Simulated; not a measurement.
**Simulated STM of Ni(111)-(√3×√3)R30°-Sn surface alloy**

What would an STM show on Ni(111)-(√3×√3)R30°-Sn surface alloy at several biases?

Main program and level: unnamed code; plane-wave DFT, LDA, built-in PAW, in the first sound run; inputs show where later runs differ.

### Step 1. The starting structure

The cell holds 12 atoms: 11 Ni and 1 Sn. Cell: a = 4.311 Å, b = 4.311 Å, c = 23.637 Å, α = 90.0°, β = 90.0°, γ = 60.0°. Vacuum lies along c.

As a file:

```cif
data_structure
_symmetry_space_group_name_H-M 'P 1'
_symmetry_Int_Tables_number 1
_cell_length_a 4.3111
_cell_length_b 4.3111
_cell_length_c 23.6368
_cell_angle_alpha 90.000
_cell_angle_beta 90.000
_cell_angle_gamma 60.000
_cell_volume 380.45
loop_
_atom_site_label
_atom_site_type_symbol
_atom_site_fract_x
_atom_site_fract_y
_atom_site_fract_z
_atom_site_occupancy
Ni1 Ni 0.00000 0.00000 0.35961 1
Ni2 Ni 0.33333 0.33333 0.35961 1
Ni3 Ni 0.66667 0.66667 0.35961 1
Ni4 Ni 0.00000 0.66667 0.44559 1
Ni5 Ni 0.33333 0.00000 0.44559 1
Ni6 Ni 0.66667 0.33333 0.44559 1
Ni7 Ni 0.00000 0.33333 0.53157 1
Ni8 Ni 0.33333 0.66667 0.53157 1
Ni9 Ni 0.66667 0.00000 0.53157 1
Ni10 Ni 0.00000 0.00000 0.61755 1
Ni11 Ni 0.33333 0.33333 0.61755 1
Sn12 Sn 0.66667 0.66667 0.64039 1
```

### Step 2. Relaxing the slab

The structure is relaxed first, because levels and dipoles at a surface follow the positions of the outer atoms.

Input file input.yaml:

```yaml
crystal:
  lattice:
    - [4.3111019473, 0.0, 0.0]
    - [2.1555509736, 3.7335238047, 0.0]
    - [0.0, 0.0, 23.6368188426]
  atoms:
    - { symbol: Ni, position: [0.0, 0.0, 0.359608459], spin: 0.7 }
    - { symbol: Ni, position: [0.33333333, 0.33333333, 0.359608459], spin: 0.7 }
    - { symbol: Ni, position: [0.66666667, 0.66666667, 0.359608459], spin: 0.7 }
    - { symbol: Ni, position: [0.0, 0.66666667, 0.4455875817], spin: 0.7 }
    - { symbol: Ni, position: [0.33333333, 0.0, 0.4455875817], spin: 0.7 }
    - { symbol: Ni, position: [0.66666667, 0.33333333, 0.4455875817], spin: 0.7 }
    - { symbol: Ni, position: [0.0, 0.33333333, 0.5315667044], spin: 0.7 }
    - { symbol: Ni, position: [0.33333333, 0.66666667, 0.5315667044], spin: 0.7 }
    - { symbol: Ni, position: [0.66666667, 0.0, 0.5315667044], spin: 0.7 }
    - { symbol: Ni, position: [0.0, 0.0, 0.6175458271], spin: 0.7 }
    - { symbol: Ni, position: [0.33333333, 0.33333333, 0.6175458271], spin: 0.7 }
    - { symbol: Sn, position: [0.66666667, 0.66666667, 0.640391541] }
magnetization:
  spin_polarized: true
kpoints:
  mp_grid: { grid: [8, 8, 1] }
hamiltonian:
  xc: lda
scf:
  occupations: { method: fermi_dirac, width: 0.1 }
  convergence: { dr2_threshold: 1.0e-08 }
efield:
  axis: 3
  dipole_correction: true
  ramp_position: 0.97
  ramp_width: 0.06
relax:
  f_tol: 0.015
  max_steps: 90
  constraints: [{ sites: [0, 1, 2, 3, 4, 5] }]
output:
  write_potential: true
  write_density: true
  volumetric_format: npy
```

Run with:

```bash
$ dft run input.yaml --threads 4 --pin off --max-ram 12288MiB --backend cpu --events-out ev --progress --plain --runs-dir out
```

Numbers of over 12 decimals in the logs are rounded to 6 here.

Output:

```text
Engine: dft, x86_64-unknown-linux-gnu
Pseudopotentials: kind: paw
Pseudopotential: Ni, paw, valence charge 18, recommended cutoff 420 eV (normal), Ni.paw
Pseudopotential: Sn, paw, valence charge 14, recommended cutoff 420 eV (normal), Sn.paw
Functional definition: SPW92
  exchange = slater_x
  correlation = pw_c
Crystal: 12 atoms, lattice volume = 380.449 Å³
Basis set: ecut = 420 eV, 7345 PW (Γ)
Bands: 132, of which v1, the nominal top of the filled ones, is band 106 counted from 1 (105 counted from 0)
Symmetry: 6 space group operations
k-points: 10 of 64 (time reversal used)
Non-local potential: Ni, projectors of the file, l = 0: 3, l = 1: 2, l = 2: 3, l = 3: 1
Non-local potential: Sn, projectors of the file, l = 0: 2, l = 1: 2, l = 2: 2, l = 3: 2
PAW form: soft (Blöchl's): semilocal exchange-correlation on the pseudo side does not see the compensation charge
PAW frozen core: Ni, regenerated for the run's functional, and the local potential with it (the file was generated under x = pbe(κ = 0.804, μ = 0.219515), c = pbe(β = 0.066725))
PAW frozen core: Sn, regenerated for the run's functional, and the local potential with it (the file was generated under x = pbe(κ = 0.804, μ = 0.219515), c = pbe(β = 0.066725))
PAW one-centre angular grid: Ni, 590 points (default); XC on 64 Gauss nodes
PAW one-centre angular grid: Sn, 590 points (default); XC on 64 Gauss nodes
Initial density: superposition of atomic densities (neutral atoms: chi_scale 0, normalization atom)
Starting moments: Σ|m| = 7.7 μB on 11 of 12 sites
Initial wavefunctions: pseudopotential atomic-orbital guess
Functional: x = slater, c = lda
SCF iter   1: F=—  HF=-69372.406592 eV  |F-HF|=—  |Δ(HF+E_count)|=         —  Δρ=2.88e-2 (↑1.30e-2 ↓2.88e-2)  dr2=1.22e1  dr2_m=3.84e-1  M=7.605 μB ∫|m|=7.997 μB  β_m=1.00  ethr=3.10e-3  p=-0.000 e·Å  D=-1.46e-6 V/Å  ΔV_dip=0.00 eV  dr2_dipole=5.98e-1  V_vac-E_F(+/−)=7.44/7.44 eV  ⟨swp⟩=10.2  Hψ=13889  notcnv=0  defer=149
Mixer restart at iter 1: flushing history
efield: sawtooth ramp at fractional position 0.9700 (set: `efield.ramp_position`, or a place that a band, a saddle search or an elastic batch's reference lends), width 0.0600; the density the first Hamiltonian is built on has a dipole p = -0.000 e·Å; the dipole correction subtracts the counter field D = -1.46e-6 V/Å, which shifts the + side's vacuum level by +0.00 eV against the − side's; the planar-averaged density in the ramp window peaks in size at 4.3e-6 e/Å³
preconditioner: auto → LDOS  [metal: Δε(μ)=0.008 eV  Ē_g=8.664 eV  σ=0.100 eV  W_gap=0.02  n_scr=96 (ndim 8)  ℏωp=21.2 eV  f_vac=0.581  D(μ)=22.12/eV (n_scr^D=216)]
spin=Collinear: LDOS preconditioning applied to the charge; magnetization (m = ρ↑ − ρ↓) channel mixes plain (no charge-response kernel on spin).
SCF iter   2: F=—  HF=-69373.682898 eV  |F-HF|=—  |Δ(HF+E_count)|=    1.28e0  Δρ=1.00e-2 (↑1.00e-2 ↓9.86e-3)  dr2=2.20e0  dr2_m=2.07e-2  M=7.257 μB ∫|m|=7.935 μB  β_m=0.32  ethr=3.10e-3  p=0.043 e·Å  D=2.04e-2 V/Å  ΔV_dip=-0.48 eV  dr2_dipole=1.16e-1  V_vac-E_F(+/−)=6.25/6.73 eV  ⟨swp⟩=2.2  Hψ=4309  notcnv=0  defer=236
density mixer auto → msr1: a metal under ldos (density of states about μ 3.32 of a free-electron gas's, 96 screened modes)
SCF iter   3: F=—  HF=-69378.171658 eV  |F-HF|=—  |Δ(HF+E_count)|=    4.49e0  Δρ=6.49e-3 (↑4.57e-3 ↓6.49e-3)  dr2=4.14e-1  dr2_m=4.50e-2  M=7.097 μB ∫|m|=7.817 μB  β_m=0.45  ethr=1.04e-3  p=0.064 e·Å  D=3.06e-2 V/Å  ΔV_dip=-0.72 eV  dr2_dipole=1.04e-2  V_vac-E_F(+/−)=5.53/6.25 eV  ⟨swp⟩=3.0  Hψ=4074  notcnv=0  defer=239
SCF iter   4: F=—  HF=-69382.113539 eV  |F-HF|=—  |Δ(HF+E_count)|=    3.94e0  Δρ=8.36e-3 (↑4.13e-3 ↓8.36e-3)  dr2=2.44e-1  dr2_m=8.51e-2  M=6.717 μB ∫|m|=7.512 μB  β_m=0.73  ethr=1.95e-4  p=0.088 e·Å  D=4.18e-2 V/Å  ΔV_dip=-0.99 eV  dr2_dipole=2.06e-2  V_vac-E_F(+/−)=4.82/5.81 eV  ⟨swp⟩=2.5  Hψ=4651  notcnv=0  defer=249
SCF iter   5: F=—  HF=-69383.427518 eV  |F-HF|=—  |Δ(HF+E_count)|=         —  Δρ=1.25e-2 (↑8.45e-3 ↓1.25e-2)  dr2=1.12e-1  dr2_m=3.61e-1  M=5.716 μB ∫|m|=6.443 μB  β_m=0.73  ethr=1.15e-4  p=0.072 e·Å  D=3.43e-2 V/Å  ΔV_dip=-0.81 eV  dr2_dipole=5.23e-5  V_vac-E_F(+/−)=4.71/5.52 eV  ⟨swp⟩=2.5  Hψ=5060  notcnv=0  defer=248
SCF iter   6: F=—  HF=-69383.457394 eV  |F-HF|=—  |Δ(HF+E_count)|=   2.99e-2  Δρ=4.72e-3 (↑4.16e-3 ↓4.72e-3)  dr2=4.09e-2  dr2_m=5.34e-2  M=5.508 μB ∫|m|=6.172 μB  β_m=0.86  ethr=5.27e-5  p=0.079 e·Å  D=3.74e-2 V/Å  ΔV_dip=-0.88 eV  dr2_dipole=2.05e-4  V_vac-E_F(+/−)=4.65/5.53 eV  ⟨swp⟩=2.6  Hψ=4910  notcnv=0  defer=254
SCF iter   7: F=—  HF=-69383.513292 eV  |F-HF|=—  |Δ(HF+E_count)|=   5.59e-2  Δρ=6.64e-3 (↑3.93e-3 ↓6.64e-3)  dr2=2.45e-1  dr2_m=7.55e-3  M=5.494 μB ∫|m|=6.135 μB  β_m=0.62  ethr=1.93e-5  p=0.067 e·Å  D=3.21e-2 V/Å  ΔV_dip=-0.76 eV  dr2_dipole=6.62e-3  V_vac-E_F(+/−)=4.61/5.37 eV  ⟨swp⟩=3.0  Hψ=5463  notcnv=0  defer=257  recentre
SCF iter   8: F=—  HF=-69383.442698 eV  |F-HF|=—  |Δ(HF+E_count)|=   7.06e-2  Δρ=7.62e-4 (↑7.62e-4 ↓5.42e-4)  dr2=3.59e-3  dr2_m=2.23e-4  M=5.463 μB ∫|m|=6.093 μB  β_m=0.54  ethr=1.93e-5  p=0.076 e·Å  D=3.60e-2 V/Å  ΔV_dip=-0.85 eV  dr2_dipole=4.75e-6  V_vac-E_F(+/−)=4.60/5.46 eV  ⟨swp⟩=2.5  Hψ=4999  notcnv=0  defer=255
SCF iter   9: F=—  HF=-69383.441945 eV  |F-HF|=—  |Δ(HF+E_count)|=   7.54e-4  Δρ=4.04e-4 (↑1.32e-4 ↓4.04e-4)  dr2=3.26e-4  dr2_m=2.10e-4  M=5.464 μB ∫|m|=6.094 μB  β_m=0.67  ethr=1.69e-6  p=0.076 e·Å  D=3.61e-2 V/Å  ΔV_dip=-0.85 eV  dr2_dipole=2.45e-5  V_vac-E_F(+/−)=4.61/5.46 eV  ⟨swp⟩=3.4  Hψ=5654  notcnv=0  defer=254
SCF iter  10: F=—  HF=-69383.442055 eV  |F-HF|=—  |Δ(HF+E_count)|=   1.11e-4  Δρ=1.78e-4 (↑1.10e-4 ↓1.78e-4)  dr2=1.20e-4  dr2_m=3.26e-5  M=5.466 μB ∫|m|=6.095 μB  β_m=0.84  ethr=1.54e-7  p=0.076 e·Å  D=3.60e-2 V/Å  ΔV_dip=-0.85 eV  dr2_dipole=1.28e-7  V_vac-E_F(+/−)=4.61/5.46 eV  ⟨swp⟩=2.1  Hψ=3516  notcnv=0  defer=254
SCF iter  11: F=—  HF=-69383.442064 eV  |F-HF|=—  |Δ(HF+E_count)|=   8.41e-6  Δρ=6.38e-5 (↑3.56e-5 ↓6.38e-5)  dr2=5.24e-5  dr2_m=1.49e-6  M=5.464 μB ∫|m|=6.092 μB  β_m=0.65  ethr=5.66e-8  p=0.076 e·Å  D=3.60e-2 V/Å  ΔV_dip=-0.85 eV  dr2_dipole=6.01e-6  V_vac-E_F(+/−)=4.61/5.46 eV  ⟨swp⟩=2.0  Hψ=3796  notcnv=0  defer=255
SCF iter  12: F=—  HF=-69383.442054 eV  |F-HF|=—  |Δ(HF+E_count)|=   9.12e-6  Δρ=3.82e-5 (↑1.99e-5 ↓3.82e-5)  dr2=7.85e-6  dr2_m=5.72e-7  M=5.464 μB ∫|m|=6.093 μB  β_m=0.52  ethr=2.47e-8  p=0.076 e·Å  D=3.61e-2 V/Å  ΔV_dip=-0.85 eV  dr2_dipole=3.06e-7  V_vac-E_F(+/−)=4.61/5.46 eV  ⟨swp⟩=2.0  Hψ=3778  notcnv=0  defer=255
[...]
SCF iter   5: F=—  HF=-69383.666188 eV  |F-HF|=—  |Δ(HF+E_count)|=   1.80e-5  Δρ=3.17e-5 (↑3.17e-5 ↓1.90e-5)  dr2=4.03e-6  dr2_m=1.26e-6  M=5.248 μB ∫|m|=5.840 μB  β_m=0.85  ethr=3.14e-9  p=0.064 e·Å  D=3.02e-2 V/Å  ΔV_dip=-0.71 eV  dr2_dipole=3.59e-7  V_vac-E_F(+/−)=4.73/5.45 eV  ⟨swp⟩=2.6  Hψ=4968  notcnv=0  defer=242
SCF iter   6: F=—  HF=-69383.666191 eV  |F-HF|=—  |Δ(HF+E_count)|=   3.00e-6  Δρ=2.97e-5 (↑2.97e-5 ↓2.76e-5)  dr2=9.38e-6  dr2_m=4.60e-8  M=5.248 μB ∫|m|=5.840 μB  β_m=0.64  ethr=1.90e-9  p=0.064 e·Å  D=3.02e-2 V/Å  ΔV_dip=-0.71 eV  dr2_dipole=7.21e-7  V_vac-E_F(+/−)=4.73/5.45 eV  ⟨swp⟩=2.9  Hψ=4963  notcnv=0  defer=241
SCF iter   7: F=—  HF=-69383.666189 eV  |F-HF|=—  |Δ(HF+E_count)|=   2.73e-6  Δρ=7.90e-6 (↑3.36e-6 ↓7.90e-6)  dr2=2.38e-7  dr2_m=4.06e-8  M=5.248 μB ∫|m|=5.841 μB  β_m=0.59  ethr=1.90e-9  p=0.064 e·Å  D=3.02e-2 V/Å  ΔV_dip=-0.71 eV  dr2_dipole=5.68e-11  V_vac-E_F(+/−)=4.73/5.45 eV  ⟨swp⟩=2.4  Hψ=4683  notcnv=0  defer=241
SCF iter   8: F=—  HF=-69383.666189 eV  |F-HF|=—  |Δ(HF+E_count)|=   2.77e-8  Δρ=4.40e-6 (↑4.40e-6 ↓1.71e-6)  dr2=4.75e-8  dr2_m=2.27e-8  M=5.249 μB ∫|m|=5.841 μB  β_m=0.63  ethr=1.12e-10  p=0.064 e·Å  D=3.02e-2 V/Å  ΔV_dip=-0.71 eV  dr2_dipole=2.10e-9  V_vac-E_F(+/−)=4.73/5.45 eV  ⟨swp⟩=3.0  Hψ=5411  notcnv=0  defer=241
SCF iter   9: F=—  HF=-69383.666189 eV  |F-HF|=—  |Δ(HF+E_count)|=   4.36e-8  Δρ=1.62e-6 (↑1.62e-6 ↓1.27e-6)  dr2=3.11e-8  dr2_m=2.70e-9  M=5.249 μB ∫|m|=5.841 μB  β_m=0.59  ethr=2.24e-11  p=0.064 e·Å  D=3.02e-2 V/Å  ΔV_dip=-0.71 eV  dr2_dipole=3.34e-9  V_vac-E_F(+/−)=4.73/5.45 eV  ⟨swp⟩=2.2  Hψ=4225  notcnv=0  defer=241
SCF iter  10: F=—  HF=-69383.666189 eV  |F-HF|=—  |Δ(HF+E_count)|=   6.18e-9  Δρ=1.04e-6 (↑1.04e-6 ↓7.06e-7)  dr2=3.21e-9  dr2_m=1.72e-9  M=5.249 μB ∫|m|=5.841 μB  β_m=0.63  ethr=1.47e-11  p=0.064 e·Å  D=3.02e-2 V/Å  ΔV_dip=-0.71 eV  dr2_dipole=1.51e-10  V_vac-E_F(+/−)=4.73/5.45 eV  ⟨swp⟩=2.0  Hψ=3906  notcnv=0  defer=241
SCF iter  11: F=—  HF=-69383.666189 eV  |F-HF|=—  |Δ(HF+E_count)|=   4.76e-9  Δρ=1.66e-6 (↑2.45e-7 ↓1.66e-6)  dr2=2.62e-8  dr2_m=1.98e-9  M=5.249 μB ∫|m|=5.841 μB  β_m=0.65  ethr=1.52e-12  p=0.064 e·Å  D=3.02e-2 V/Å  ΔV_dip=-0.71 eV  dr2_dipole=4.63e-9  V_vac-E_F(+/−)=4.73/5.45 eV  ⟨swp⟩=3.5  Hψ=5629  notcnv=0  defer=241
SCF iter  12: F=-69383.666189 eV  HF=-69383.666189 eV  |F-HF|=4.37e-11  |Δ(HF+E_count)|=  6.98e-10  Δρ=4.09e-7 (↑1.96e-7 ↓4.09e-7)  dr2=8.16e-10  dr2_m=1.48e-10  M=5.249 μB ∫|m|=5.841 μB  ethr=1.52e-12  p=0.064 e·Å  D=3.02e-2 V/Å  ΔV_dip=-0.71 eV  dr2_dipole=5.44e-11  V_vac-E_F(+/−)=4.73/5.45 eV  ⟨swp⟩=6.3  Hψ=14990  notcnv=0
SCF 4 converged in 12 iterations: F = -69383.666189 eV  dr2 = 8.16e-10
relax step   4: F+E_penalty+E_count = -69383.66618872 eV  Δ(F+E_penalty+E_count) = -9.708e-4 eV  max|allowed force component| = 4.261e-3 eV/Å  Δτ_max = 0.0237 Å  (12 SCF iters, accepted)
NSCF: frozen V_eff on 10 k-points
the band table was solved once a step of the walk had ended and its energy, with any forces and stress, was formed, with the checks that follow a solve (13065 applications of the Hamiltonian). They found nothing against the state; the energy, forces and stress were not computed again (output.eigenvalues in the input reference)
WARN: The output density's exchange-correlation potential varies sharply where the density is thin. Do not read a vacuum level from v_tot or v_xc, or from such a field of the output density. On a cell that repeats whose density bears no net charge and no dipole along the vacuum's axis use v_es (v_loc + v_h of the components); under efield.dipole_correction with no amplitude use v_es + v_field, which holds any externa [...]
SCF converged after 12 iterations
Magnetization: 5.2488 μB (108.6244 up, 103.3756 down)
Absolute magnetization: 5.8463 μB (∫|ρ↑−ρ↓|, with the PAW one-centre terms)
Spin contamination: 0.1064 ħ² per cell (⟨S²⟩ above its minimum at these occupations)
Per-site moments (μB) at R_I (Å): [(0.668531, 1.026719), (0.668531, 1.026719), (0.695693, 1.026719), (0.646122, 0.992855), (0.646122, 0.992855), (0.646122, 0.992855), (0.447418, 0.992855), (0.447418, 0.992855), (0.447418, 0.992855), (0.097940, 0.994155), (0.097940, 0.994155), (-0.00560873, 1.042407)]
Free energy (F): -69383.666189 eV
Harris-Foulkes:  -69383.666189 eV  (|F-HF|=4.37e-11)
Internal energy: -69383.034808 eV  (E = F + TS)
E sigma→0 (E₀):  -69383.350498 eV
Entropy (-TS):   -0.631381 eV (-52.615 meV/atom)
Fermi energy:    3.159824 eV
Dipole field:    D = 0.030206 V/Å  (p = 0.063507 e·Å, saw-weighted, corrected)
Work function:   Φ+ = 4.7350 eV   Φ− = 5.4490 eV
Levels:          The Fermi level and band energies are counted from a zero that moves with the ramp; work functions are not
--- Per-component energies (eV) ---
  E_band       = -6212.080113
  E_kinetic    = 3308.669437
  E_local      = -487578.161717  (includes V_loc(G=0)·N_el)
  E_nonlocal   = 7012.020336
  E_hartree    = 239251.360463
  E_xc         = -1306.115377
  E_vxc        = -1298.924113  (∫ρ·V_xc dr)
  E_paw        = -21202.827145  (= ΣΔE_a)
  E_vpaw       = -6160.793227  (= ΣTr[D̂ρ^β])
  E_aug_tail   = 0.005136  (compensation charges beyond the density's cutoff)
  E_efield     = 0.000959  (sawtooth field / dipole correction)
  E_vefield    = 2.378639  (∫n·V_field dr)
  E_ewald      = 191126.812877
  E_core_change = 5.200223  (= ΣΔE_core)
  E_smearing   = -0.631381  (= −TS)
  E_closure    = -0.000000  (closes the sum)
  Σ components = -69383.666189   (vs F -69383.666189, Δ=0.00e0)
--- Forces (eV/Å), atoms counted from 1 ---
  atom   1  Ni    -0.00000000     0.00000000     0.66731787
  atom   2  Ni     0.00000000     0.00000000     0.66731787
  atom   3  Ni     0.00000000     0.00000000     0.72779327
  atom   4  Ni    -0.01856623    -0.00000000    -0.68618903
  atom   5  Ni     0.00928312    -0.01607883    -0.68618903
  atom   6  Ni     0.00928312     0.01607883    -0.68618903
  atom   7  Ni     0.00055336    -0.00095845     0.00106629
  atom   8  Ni    -0.00110672    -0.00000000     0.00106629
  atom   9  Ni     0.00055336     0.00095845     0.00106629
  atom  10  Ni     0.00000000    -0.00000000    -0.00130940
  atom  11  Ni    -0.00000000    -0.00000000    -0.00130940
  atom  12  Sn     0.00000000     0.00000000    -0.00426120
  max |Σ_I F_I| component: 1.81e-4 eV/Å
--- Band table (eV; the first three rows and the last of 20) ---
  k-point 0 ↑: bands = [... 102 lower, 2.5373, 2.5441, 2.5441, 2.7062, 2.7068, 2.7068, 3.1023, 6.4709, ... 22 higher]
  k-point 1 ↑: bands = [... 102 lower, 2.5468, 2.5817, 2.6232, 2.6847, 2.7410, 2.7921, 3.7344, 4.9823, ... 22 higher]
  k-point 2 ↑: bands = [... 102 lower, 2.5814, 2.6401, 2.6589, 2.6844, 2.8023, 3.2359, 3.6067, 4.4057, ... 22 higher]
  k-point 9 ↓: bands = [... 102 lower, 3.0778, 3.0888, 3.1066, 3.2221, 3.2392, 3.2735, 3.3105, 3.3649, ... 22 higher]
--- Relaxed structure (4 steps of the walk, 4 accepted, 0 SCFs on fresh bases) ---
  F+E_penalty+E_count = -69383.66618872 eV   max|allowed force component| = 4.261e-3 eV/Å
  atoms:
    - { symbol: Ni, position: [0.0, 0.0, 0.359608] }
    - { symbol: Ni, position: [0.333333, 0.333333, 0.359608] }
    - { symbol: Ni, position: [0.666667, 0.666667, 0.359608] }
    - { symbol: Ni, position: [1.6666666935449825e-9, 0.666667, 0.4455875817] }
    - { symbol: Ni, position: [0.333333, 1.6666666750412657e-9, 0.4455875817] }
    - { symbol: Ni, position: [0.666667, 0.333333, 0.4455875817] }
    - { symbol: Ni, position: [-0.00065175, 0.333985, 0.527320] }
    - { symbol: Ni, position: [0.333985, 0.666667, 0.527320] }
    - { symbol: Ni, position: [0.666667, -0.00065175, 0.527320] }
    - { symbol: Ni, position: [0, 0, 0.609130] }
    - { symbol: Ni, position: [0.333333, 0.333333, 0.609130] }
    - { symbol: Sn, position: [0.666667, 0.666667, 0.627609] }
```

Wall time 3.4 min (4 threads of Intel Xeon Platinum 8259CL at 2.50GHz (Skylake/Cascade Lake), shared host); peak memory 1.7 GiB.

The steps of the relaxation:

```csv
step,energy less that of the first step (eV),largest force component (eV/Å)
1,0.0000,0.6436
2,-0.1721,0.2975
3,-0.2232,0.0910
4,-0.2241,0.0043
```

The run keeps the 6 symmetry operations that it works with, so distortions that break them were not tested.

The atoms that moved most (Å):

```csv
atom,dx,dy,dz,length
Sn12,0.000,0.000,-0.302,0.302
Ni11,0.000,0.000,-0.199,0.199
Ni10,0.000,0.000,-0.199,0.199
Ni8,0.003,0.000,-0.100,0.100
Ni9,-0.001,-0.002,-0.100,0.100
Ni7,-0.001,0.002,-0.100,0.100
```

This step gave:

```
energy at zero smearing        : -69383.3505 eV
total moment                   : 5.249 μB
work function, upper face      : 4.735 eV
work function, lower face      : 5.449 eV
dipole along the normal        : 0.06351 e·Å
step between the vacuum levels : -0.7140 eV
```

Site moment by atom:

```csv
atom,site moment (μB)
Ni1,0.669
Ni2,0.669
Ni3,0.696
Ni4,0.646
Ni5,0.646
Ni6,0.646
Ni7,0.447
Ni8,0.447
Ni9,0.447
Ni10,0.098
Ni11,0.098
Sn12,-0.006
```

The relaxation took 4 steps and lowered the energy by 0.22 eV; the largest force on the free atoms ends at 0.0043 eV/Å.

The work function of the upper face is 4.74 eV.

(Part 1 of 3 ends here.)

[Logs are printed without paths, hosts, clocks, repeated set-up lines and the standing remarks that a program may print on its own settings, such as how far it seeks lower states.]

[Hosts, paths, dates, database ids (printed as entryN), source tags and the programs' standing remarks are cut or masked in the printed files.]
